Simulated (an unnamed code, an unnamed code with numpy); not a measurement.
## AlN: Seebeck coefficient, 600 K against p-type doping, fitted and tested on a withheld row

The structure was built from a prototype and need not be the compound's stable phase.

System: AlN, 1 Al and 1 N in the cell, space group F-43m. Cell as run: a = 3.090, b = 3.090, c = 3.090 Å, angles 60.0, 60.0, 60.0°, 2 atoms. From the study “Carriers in AlN”.

Method: DFT r2SCAN, scalar-relativistic, plane waves, PAW; PAW set soft_1 (unnamed code). Settings shared by all rows: cutoff 500 eV. Semilocal functionals usually give gaps that are too small, and light masses that are too light along with them. Without spin–orbit coupling the valence top is threefold; the coupling would split off one band and change the heavy-hole masses.

Boltzmann transport in rigid bands with a constant relaxation time, without phonon drag. Mean of the diagonal.

Results; the value marked ? is withheld:

```
p-type doping (cm⁻³)  Seebeck coefficient, 600 K (μV/K)
            1.000e17                                  ?
            1.000e18                              811.8
            3.000e18                              717.2
            1.000e19                              613.5
            3.000e19                              519.0
            1.000e20                              415.7
            3.000e20                              322.4
            1.000e21                              223.2
```

**Question.** Choose a law, fit it, and give the withheld Seebeck coefficient, 600 K (p-type doping = 1.000e17 cm⁻³).

**Law.** For a non-degenerate semiconductor the Seebeck coefficient moves by (k/e) ln 10 = 198 μV/K for each decade of carriers, a straight line in log10 n. Only rows with |S| over 200 μV/K (a picked bound, near the onset of degeneracy) and past any maximum of |S| are used. In symbols, S = c0 + c1 log10 n, with Seebeck coefficient, 600 K in μV/K.

**Fit.** Least squares on 7 rows: the means are 19.4901 for log10 n and 517.543 for the value; the sums about the means are Sxx = 7.00091 and Sxy = -1376.74. So c1 = Sxy/Sxx = -196.651 and c0 = 517.543 − c1 × 19.4901 = 4350.3.

```
p-type doping (cm⁻³)  log10 n  computed     fit  computed − fit
            1.000e18       18     811.8  810.58            1.22
            3.000e18   18.477     717.2  716.78            0.42
            1.000e19       19     613.5  613.93           -0.43
            3.000e19   19.477     519.0  520.13           -1.13
            1.000e20       20     415.7  417.28           -1.58
            3.000e20   20.477     322.4  323.48           -1.08
            1.000e21       21     223.2  220.63            2.57
```

The slope is -197 μV/K a decade, 99 % of the non-degenerate 198.

**Prediction.** At p-type doping = 1.000e17 cm⁻³, log10 n = 17, so the law predicts 1007.23 μV/K. The computed value is 1010.3 μV/K, 3.07 above the prediction (0.3 % of it). The row lies beyond the fitted rows, so this is an extrapolation. The miss is 2.2 times the rms residual of the fit, 1.38.

Measured cost of this study's runs, whether or not they are used above (unnamed code, r2SCAN, AlN, 2 atoms, k-mesh 8×8×8, cutoff 500 eV), all on 4 threads of Arm Neoverse V1, shared host:

| run | dense mesh | runs | wall time |
| --- | --- | --- | --- |
| SCF | – | 1 | 2 s |
| cell relaxation | – | 2 | 1.3 to 2.3 s each |
| SCF, dense-mesh levels and bands, from a saved state | 18×18×18 | 1 | 2.2 s |
| SCF and states at listed k-points, from a saved state | – | 1 | 1.7 s |

Each time is that of one step. Some steps read the files of earlier runs, which need not all be listed here.

[Launcher and loader lines and one remark on files are left out of these logs.]

[Logs are printed without paths, hosts, clocks, repeated set-up lines and the standing remarks that a program may print on its own settings, such as how far it seeks lower states.]

[Hosts, paths, dates, database ids (printed as entryN), source tags and the programs' standing remarks are cut or masked in the printed files.]
